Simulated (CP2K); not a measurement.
# Inner-shell spectrum of sulfamide

Where do the core excitations of sulfamide lie (S L₂,₃ edge), and which settings decide that?

Program: CP2K 2026.2. Level of theory: linear-response TDDFT with core-valence separation, all-electron GAPW. Results are calculated unless marked as measured.

## 1. The structure

Bond lengths: N1–S2 1.648 Å, S2–N3 1.661 Å, S2–O4 1.436 Å, S2–O5 1.435 Å, N1–H6 1.017 Å, N1–H7 1.015 Å, N3–H8 1.021 Å, N3–H9 1.022 Å. Angles: N1–S2–N3 96.4°, N1–S2–O4 108.6°, N1–S2–O5 109.6°, N3–S2–O4 106.1°, N3–S2–O5 107.2°, O4–S2–O5 125.1°, S2–N1–H6 112.2°, S2–N1–H7 113.6°, H6–N1–H7 116.4°, S2–N3–H8 108.9°, S2–N3–H9 108.4°, H8–N3–H9 110.1°.

## 2. Geometry

The start structure is a rough guess, built from the bonding pattern.

Contents of run.inp:

```
&GLOBAL
  PROJECT mol
  RUN_TYPE GEO_OPT
  PRINT_LEVEL LOW
  PREFERRED_DIAG_LIBRARY SCALAPACK
&END GLOBAL
&MOTION
  &GEO_OPT
    OPTIMIZER BFGS
    MAX_ITER 60
    MAX_FORCE 6.0E-4
    MAX_DR 6.0E-3
    RMS_DR 3.0E-3
  &END GEO_OPT
&END MOTION
&FORCE_EVAL
  &DFT
    BASIS_SET_FILE_NAME BASIS_MOLOPT_UZH
    POTENTIAL_FILE_NAME POTENTIAL_UZH
    CHARGE 0
    &MGRID
      CUTOFF 320
      REL_CUTOFF 40
    &END MGRID
    &SCF
      EPS_SCF 1.0E-6
      MAX_SCF 60
    &END SCF
    &XC
      &XC_FUNCTIONAL PBE
      &END XC_FUNCTIONAL
    &END XC
  &END DFT
  &SUBSYS
    &CELL
      ABC 11 11 11
      PERIODIC XYZ
    &END CELL
    &TOPOLOGY
      &CENTER_COORDINATES
      &END CENTER_COORDINATES
    &END TOPOLOGY
    &COORD
      N    -1.373500    0.022500   -0.315800
      S     0.026100   -0.658600    0.224700
      N     1.010400    0.628300   -0.141600
      O    -0.021000   -0.727300    1.658600
      O     0.402200   -1.739700   -0.640800
      H    -1.366200    0.167400   -1.322000
      H    -1.690100    0.803600    0.249500
      H     1.077700    1.236900    0.675500
      H     1.934400    0.267000   -0.388000
    &END COORD
    &KIND N
      BASIS_SET TZV2P-MOLOPT-PBE-GTH-q5
      POTENTIAL GTH-PBE-q5
    &END KIND
    &KIND S
      BASIS_SET TZV2P-MOLOPT-PBE-GTH-q6
      POTENTIAL GTH-PBE-q6
    &END KIND
    &KIND O
      BASIS_SET TZV2P-MOLOPT-PBE-GTH-q6
      POTENTIAL GTH-PBE-q6
    &END KIND
    &KIND H
      BASIS_SET TZV2P-MOLOPT-PBE-GTH-q1
      POTENTIAL GTH-PBE-q1
    &END KIND
  &END SUBSYS
&END FORCE_EVAL
```

Started as:

```bash
OMP_NUM_THREADS=2 cp2k.psmp -i run.inp -o run.out
```

Numbers of over 12 decimals in the logs are rounded to 6 here.

The program printed:

```text
 [... set-up and first SCF ...]
    16 DIIS/Diag.  0.21E-05    0.7     0.00000083       -64.5272279097 -2.06E-12
  *** SCF run converged in    16 steps ***
  Electronic density on regular grids:        -31.9999999896        0.0000000104
  Core density on regular grids:               31.9999999984       -0.0000000016
  Total charge density on r-space grids:        0.0000000088
  Total charge density g-space grids:           0.0000000088
  Overlap energy of the core charge distribution:               9.63816e-07
[...]
Total charge density on r-space grids:        0.0000001784
  Total charge density g-space grids:           0.0000001784
  Overlap energy of the core charge distribution:               8.42845e-07
  Self energy of the core charge distribution:               -162.576505
  Core Hamiltonian energy:                                     46.172168
  Hartree energy:                                              67.821187
  Exchange-correlation energy:                                -15.953016
  Total energy:                                               -64.536165
 ENERGY| Total FORCE_EVAL ( QS ) energy [hartree]            -64.536165
```

Elapsed: 4.4 min, on 2 threads of Intel Xeon 6975P-C (Granite Rapids), shared host; peak memory 0.76 GiB.

The optimisation converged. Bond lengths (Å): N1–S2 1.656, S2–N3 1.680, S2–O4 1.444, S2–O5 1.442, N–H 1.020.

## 3. S L₂,₃ edge, PBEh(45%), aug-cc-pVDZ

One atom of each bonding pattern is excited: S2 (bonded to 2 N and 2 O).

Contents of run.inp:

```
&GLOBAL
  PROJECT mol
  RUN_TYPE ENERGY
  PRINT_LEVEL LOW
  PREFERRED_DIAG_LIBRARY SCALAPACK
&END GLOBAL
&FORCE_EVAL
  &DFT
    BASIS_SET_FILE_NAME EMSL_BASIS_SETS
    POTENTIAL_FILE_NAME POTENTIAL
    AUTO_BASIS RI_XAS MEDIUM
    CHARGE 0
    &MGRID
      CUTOFF 300
      REL_CUTOFF 50
      NGRIDS 5
    &END MGRID
    &QS
      METHOD GAPW
    &END QS
    &POISSON
      PERIODIC NONE
      PSOLVER WAVELET
    &END POISSON
    &SCF
      SCF_GUESS ATOMIC
      EPS_SCF 1.0E-07
      MAX_SCF 60
    &END SCF
    &RELATIVISTIC
      METHOD ZORA
      ZORA_TYPE MP
      TRANSFORMATION ATOM
    &END RELATIVISTIC
    &XC
      &XC_FUNCTIONAL
        &HYB_GGA_XC_PBEH
          _BETA 0.45
        &END HYB_GGA_XC_PBEH
      &END XC_FUNCTIONAL
      &HF
        FRACTION 0.45
        &MEMORY
          MAX_MEMORY 3600
        &END MEMORY
      &END HF
    &END XC
    &XAS_TDP
      &DONOR_STATES
        DEFINE_EXCITED BY_INDEX
        ATOM_LIST 2
        STATE_TYPES 2p
        N_SEARCH 9
        LOCALIZE
      &END DONOR_STATES
      TAMM_DANCOFF T
      N_EXCITED 16
      EXCITATIONS RCS_SINGLET
      EXCITATIONS RCS_TRIPLET
      SOC
      GRID S 150 200
      &KERNEL
        RI_REGION 3
        &XC_FUNCTIONAL
          &HYB_GGA_XC_PBEH
            _BETA 0.45
          &END HYB_GGA_XC_PBEH
        &END XC_FUNCTIONAL
        &EXACT_EXCHANGE
          FRACTION 0.45
        &END EXACT_EXCHANGE
      &END KERNEL
    &END XAS_TDP
    &LOCALIZE
    &END LOCALIZE
  &END DFT
  &SUBSYS
    &CELL
      ABC 12 12 12
      PERIODIC NONE
    &END CELL
    &TOPOLOGY
      &CENTER_COORDINATES
      &END CENTER_COORDINATES
    &END TOPOLOGY
    &COORD
      N    -1.462724   -0.032484   -0.261253
      S     0.020712   -0.574936    0.235650
      N     1.114603    0.638492   -0.155341
      O    -0.084329   -0.670565    1.672759
      O     0.370050   -1.681230   -0.620333
      H    -1.472862    0.216860   -1.250865
      H    -1.806131    0.724988    0.329546
      H     1.401697    1.152461    0.678977
      H     1.918985    0.226413   -0.629140
    &END COORD
    &KIND N
      BASIS_SET aug-cc-pVDZ
      POTENTIAL ALL
    &END KIND
    &KIND S
      BASIS_SET aug-cc-pVDZ
      POTENTIAL ALL
    &END KIND
    &KIND O
      BASIS_SET aug-cc-pVDZ
      POTENTIAL ALL
    &END KIND
    &KIND H
      BASIS_SET aug-cc-pVDZ
      POTENTIAL ALL
    &END KIND
  &END SUBSYS
&END FORCE_EVAL
```

The program printed:

```text
[banner, memory and clock lines left out]
 [... set-up lines ...]
 [... banner ...]
 TOTAL NUMBERS AND MAXIMUM NUMBERS
  Total number of            - Atomic kinds:                                   4
                             - Atoms:                                          9
                             - Shell sets:                                    60
                             - Shells:                                        67
                             - Primitive Cartesian functions:                120
                             - Cartesian basis functions:                    165
                             - Spherical basis functions:                    155
  Maximum angular momentum of the orbital basis functions:                     2
 SCF PARAMETERS         Density guess:                                    ATOMIC
                        max_scf:                                              60
                        max_scf_history:                                       0
                        max_diis:                                              4
                        eps_scf:                                        1.00E-07
                        eps_scf_history:                                0.00E+00
                        eps_diis:                                       1.00E-01
                        eps_eigval:                                     1.00E-05
                        level_shift [a.u.]:                             0.000000
                        Mixing method:                           DIRECT_P_MIXING
                        No outer SCF
 Extrapolation method: initial_guess
 Number of electrons:                                                         50
 Number of occupied orbitals:                                                 25
 Number of molecular orbitals:                                                25
 Number of orbital functions:                                                155
 Number of independent orbital functions:                                    155
 SCF WAVEFUNCTION OPTIMIZATION
  Step     Update method      Time    Convergence         Total energy    Change
     1 P_Mix/Diag. 0.40E+00    8.9     0.44197577      -663.5436584104 -6.64E+02
     2 P_Mix/Diag. 0.40E+00    1.9     0.22833963      -662.7265935366  8.17E-01
     3 P_Mix/Diag. 0.40E+00    1.9     0.14298724      -662.3310434610  3.96E-01
     4 P_Mix/Diag. 0.40E+00    1.8     0.08813379      -662.1324640307  1.99E-01
     5 DIIS/Diag.  0.62E-02    1.9     0.07283624      -662.0277495416  1.05E-01
     6 DIIS/Diag.  0.19E-02    1.8     0.00084130      -661.8920002677  1.36E-01
     7 DIIS/Diag.  0.28E-02    1.8     0.00282535      -661.8919881576  1.21E-05
     8 DIIS/Diag.  0.61E-03    1.8     0.00024321      -661.8920124641 -2.43E-05
     9 DIIS/Diag.  0.16E-03    1.9     0.00006800      -661.8920127458 -2.82E-07
    10 DIIS/Diag.  0.51E-04    1.8     0.00002090      -661.8920127798 -3.40E-08
    11 DIIS/Diag.  0.26E-04    1.8     0.00000980      -661.8920127810 -1.22E-09
    12 DIIS/Diag.  0.11E-04    1.8     0.00000315      -661.8920127813 -2.63E-10
    13 DIIS/Diag.  0.20E-05    1.8     0.00000096      -661.8920127813 -6.48E-11
    14 DIIS/Diag.  0.15E-05    1.9     0.00000056      -661.8920127814 -6.14E-12
    15 DIIS/Diag.  0.53E-06    1.8     0.00000022      -661.8920127814 -1.25E-12
    16 DIIS/Diag.  0.34E-06    1.8     0.00000015      -661.8920127814 -1.02E-12
    17 DIIS/Diag.  0.19E-06    1.8     0.00000006      -661.8920127814  6.82E-13
  *** SCF run converged in    17 steps ***
  Electronic density on regular grids:        -35.6321477056       14.3678522944
  Core density on regular grids:               50.0000000000       -0.0000000000
  Hard and soft densities (Lebedev):         -148.2306968429     -133.8628448962
  Total Rho_soft + Rho1_hard - Rho1_soft      -49.9999996523
  Total charge density (r-space):               0.0000003477
  Total Rho_soft + Rho0_soft (g-space):         0.0000004516
  Overlap energy of the core charge distribution:               2.74756e-06
  Self energy of the core charge distribution:               -419.004782
  Core Hamiltonian energy:                                   -255.373519
  Hartree energy:                                             122.778767
  Exchange-correlation energy:                                -11.285525
  Hartree-Fock Exchange energy:                               -25.303879
  GAPW| Exc from hard and soft atomic rho1:                   -21.358412
  GAPW| local Eh = 1 center integrals:                        -52.344666
  Total energy:                                              -661.892013
  !===========================================================================!
  !                              XAS TDP                                      !
  !    Starting TDDFPT driven X-rays absorption spectroscopy calculations     !
  !===========================================================================!
  # Create and initialize the XAS_TDP environment
 LOCALIZE| The spread relative to a set of orbitals is computed
 LOCALIZE| Orbitals to be localized: Those with index between          1 and        9
 LOCALIZE| Spread defined by the Berry phase operator
 LOCALIZE| Optimal unitary transformation generated by Jacobi algorithm
  XAS_TDP| Reference calculation: Restricted Closed-Shell Kohn-Sham
  XAS_TDP| Tamm-Dancoff Approximation (TDA): On
  XAS_TDP| Transition Dipole Representation: VELOCITY
  XAS_TDP| EPS_PGF_XAS: 1.0E-05 (= EPS_PGF_ORB)
  XAS_TDP| EPS_FILTER: 1.0E-10
  XAS_TDP| Radial Grid(s) Info: Kind,  na,  nr
                                   S, 150, 200
  XAS_TDP| RI Region's Radius:  3.00 Ang
  XAS_TDP| XC Kernel Functional(s) used for the kernel:
 [... set-up lines ...]
  XAS_TDP| Exact Exchange Kernel: Yes
  EXACT_EXCHANGE| Scale: 0.450
  EXACT_EXCHANGE| Potential : Coulomb
  EXACT_EXCHANGE| EPS_SCREENING: 1.0E-08
  XAS_TDP| Overlap matrix occupation:  1.00
  # Localizing core orbitals for better identification
    Spread Functional     sum_in -w_i ln(|z_in|^2)    sum_in w_i(1-|z_in|^2)
                          sum_in w_i(1-|z_in|^2)/n
    Initial Spread (Berry) :                 1.2761020388        1.2724495331
                                             0.1413832815
    Localization by iterative Jacobi rotation
    Localization  for spin   1 converged in   1846 iterations
    Spread Functional     sum_in -w_i ln(|z_in|^2)    sum_in w_i(1-|z_in|^2)
                          sum_in w_i(1-|z_in|^2)/n
    Total Spread (Berry) :                   1.0540431002        1.0518203500
                                             0.1168689278
  # Diagonalize localized MOs wrt the KS matrix in the subspace of each excited
    atom for better donor state identification.
  # Assign the relevant subset of the    9  lowest energy MOs to excited atoms
                    Associated    Associated        Distance to   MO spread (Ang^2)
  Spin  MO index    atom index     atom kind    MO center (Ang)   -w_i ln(|z_ij|^2)
     1         1             2             S          3.045E-06           3.546E-03
     1         6             2             S          3.548E-04           7.607E-02
     1         7             2             S          3.078E-04           6.802E-02
     1         8             2             S          2.276E-04           6.810E-02
     1         9             2             S          2.404E-04           6.801E-02
  # Integrating the xc kernel on the atomic grids ...
      Excited atom, natoms in RI_REGION:
                 2                    9
  # Computing the RI 3-center Coulomb integrals ...
  # Computing the RI 3-center Exchange integrals for batch    1(/   1) of 1 atoms of kind: S
  # Start of calculations for donor state of type 2p for atom   2 of kind S
    The following localized MO(s) have been associated with the donor state(s)
    based on the overlap with the components of a minimal STO basis:
                                             Spin   MO index     overlap(sum)
                                                1          7          1.68976
                                                1          8          1.47111
                                                1          9          1.46129
    The next best overlap for spin 1 is 0.00107 for MO with index    6
    Mulliken population analysis retricted to the associated MO(s) yields:
                                                  Spin  MO index     charge
                                                     1         7      1.000
                                                     1         8      1.001
                                                     1         9      1.000
    Calculations done:
    First singlet XAS excitation energy (eV):                171.199732
    First triplet XAS excitation energy (eV):                170.571655
    First SOC XAS excitation energy (eV):                    170.286198
  !===========================================================================!
  !     End of TDDFPT driven X-rays absorption spectroscopy calculations      !
  !===========================================================================!
 ENERGY| Total FORCE_EVAL ( QS ) energy [hartree]           -661.892013
```

Run time: 46 s. Hardware: 2 threads; peak memory 1.5 GiB.

155 basis functions. The leading line of an atom is its first one with 35 % of the strongest within 2.5 eV of its lowest line over the strength cut. The first lines with a strength over 0.0003, states within 0.01 eV together:

```tsv
atom	energy (eV)	states	strength, one atom
S2 (bonded to 2 N and 2 O)	170.62	1	0.0026
	170.64	1	0.0010
	170.74	2	0.0042
	170.76	2	0.0017
	170.99	2	0.0008
	171.10	2	0.0004
	171.13	2	0.0010
```

Broadened with Gaussians of full width 0.5 eV, alike atoms added (oscillator strength per eV; rows of zeros left out):

```tsv
E (eV)	sum
170.25	0.003
170.50	0.012
170.75	0.019
171.00	0.018
171.25	0.020
171.50	0.019
171.75	0.020
172.00	0.022
172.25	0.035
172.50	0.041
172.75	0.021
173.00	0.010
173.25	0.014
173.50	0.022
173.75	0.015
174.00	0.005
174.25	0.003
174.50	0.002
174.75	0.002
175.00	0.003
175.25	0.003
175.50	0.003
175.75	0.002
176.00	0.001
176.25	0.001
176.50	0.001
176.75	0.001
```

## 4. GW2X correction, S L₂,₃ edge

Changed: GW2X switched on. The orbitals of the earlier run with this functional and basis are copied in, so most of the SCF is skipped.

Edit run.inp of step 3 so:

```diff
@@ -25,3 +25,3 @@
     &SCF
-      SCF_GUESS ATOMIC
+      SCF_GUESS RESTART
       EPS_SCF 1.0E-07
@@ -72,2 +72,4 @@
       &END KERNEL
+      &GW2X
+      &END GW2X
     &END XAS_TDP
```

The program printed:

```text
 [... SCF ...]
 Total energy:                                              -661.892013
 [...]
  # Start of calculations for donor state of type 2p for atom   2 of kind S
    The following localized MO(s) have been associated with the donor state(s)
    based on the overlap with the components of a minimal STO basis:
                                             Spin   MO index     overlap(sum)
                                                1          7          1.68976
                                                1          8          1.47111
                                                1          9          1.46130
    The next best overlap for spin 1 is 0.00107 for MO with index    6
    Mulliken population analysis retricted to the associated MO(s) yields:
                                                  Spin  MO index     charge
                                                     1         7      1.000
                                                     1         8      1.001
                                                     1         9      1.000
    - GW2X correction for donor MO with spin  1 and MO index    7:
                             iteration                convergence (eV)
                                     1                        9.486118
                                     2                        0.578955
                                     3                        0.001443
      Final GW2X shift for this donor MO (eV):   3.209648
    - GW2X correction for donor MO with spin  1 and MO index    8:
                             iteration                convergence (eV)
                                     1                        9.489133
[...]
Final GW2X shift for this donor MO (eV):   3.146825
    - GW2X correction for donor MO with spin  1 and MO index    9:
                             iteration                convergence (eV)
[...]
2                        0.583066
                                     3                        0.001586
      Final GW2X shift for this donor MO (eV):   3.124897
    Calculations done:
    First singlet XAS excitation energy (eV):                174.339298
    First triplet XAS excitation energy (eV):                173.746759
    First SOC XAS excitation energy (eV):                    173.456904
    Ionization potentials for XPS (GW2X + SOC):              178.183055
                                                             176.969625
                                                             176.943558
  !===========================================================================!
  !     End of TDDFPT driven X-rays absorption spectroscopy calculations      !
  !===========================================================================!
 ENERGY| Total FORCE_EVAL ( QS ) energy [hartree]           -660.175039
```

Wall time 18 s (2 threads); peak memory 1.5 GiB; 29 s of CPU time.

The closing ENERGY line (-660.175 Ha) differs from the SCF total energy (-661.892 Ha); it is printed after the GW2X step and isn't used here.

The lowest line over the strength cut lies at 173.76 eV, against 170.62 eV (PBEh(45%), aug-cc-pVDZ).

Core ionisation energies at this level: S2 176.94/176.97/178.18 eV; the 2p½ level lies 1.23 eV above the 2p3/2 pair.

(Part 1 of 2 ends here.)

[Banner, clock and machine lines of the logs are left out without a mark of their own.]

[Logs are printed without paths, hosts, clocks, repeated set-up lines and the standing remarks that a program may print on its own settings, such as how far it seeks lower states.]

[Hosts, paths, dates, database ids (printed as entryN), source tags and the programs' standing remarks are cut or masked in the printed files.]
